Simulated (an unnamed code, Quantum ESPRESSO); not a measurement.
# 1T-BiTeBr, 1 layer: the energy at a withheld member of a series

How the rows were computed: Quantum ESPRESSO 7.5, PBE, GBRV ultrasoft. Cell and atoms are first relaxed; each strained cell is then held and the atoms relax in it. A periodic run with 15 Å of vacuum in the starting cell and a dipole correction gives the vacuum levels, and bands follow along a path. The bands are repeated with spin-orbit coupling and fully relativistic files. The series steps biaxial strain. Energies count from the lowest.

```tsv
biaxial strain	energy (eV)
-4 %	0.0623
-3 %	0.0344
-2 %	0.0150
-1 %	0.0037
0 %	0.0000
1 %	0.0036
2 %	0.0140
3 %	0.0309
```

One more run was made and is withheld. What is the energy at 4 %?

By hand: The rows at 2 % and 3 % give a slope of (0.0309 − (0.0140))/(3 − (2)) = 0.0169, so a straight line gives 0.0478 eV. A parabola through these and the row at 1 % gives 0.0543 eV.

**Check.** 0.0539 eV. The line misses by −0.0061 and the parabola by +0.0004 eV. The parabola does better.

**Limits.** Semilocal gaps are too small; the 1×1 cell can't ripple over many cells under compression as a free sheet would. These values are without spin-orbit coupling.

Measured cost of this study's runs, whether or not they are used above (BiTeBr, 3 atoms), all on 4 MPI ranks of Arm Neoverse V2, shared host:

| program | run | level | k-mesh | cutoff | runs | wall time |
| --- | --- | --- | --- | --- | --- | --- |
| Quantum ESPRESSO's pw.x | relaxation of atoms | PBE | 12×12×1 | 50 Ry | 9 | 36 s to 3.9 min each |
| Quantum ESPRESSO's pw.x | SCF | PBE | 12×12×1 | 40 Ry | 9 | 46 to 72 s each |
| Quantum ESPRESSO's pp.x | post-processing | PBE | – | – | 9 | 1.1 s each |
| Quantum ESPRESSO's pw.x | bands at fixed density | PBE | – | 40 Ry | 9 | 17 to 24 s each |
| Quantum ESPRESSO's pw.x | SCF | PBE, spin-orbit | 6×6×1 | 68 Ry | 9 | 57 to 63 s each |
| Quantum ESPRESSO's pw.x | bands at fixed density | PBE, spin-orbit | – | 68 Ry | 9 | 2 to 2.2 min each |

Each time is that of one step. Some steps read the files of earlier runs, which need not all be listed here.

[Logs are printed without paths, hosts, clocks, repeated set-up lines and the standing remarks that a program may print on its own settings, such as how far it seeks lower states.]
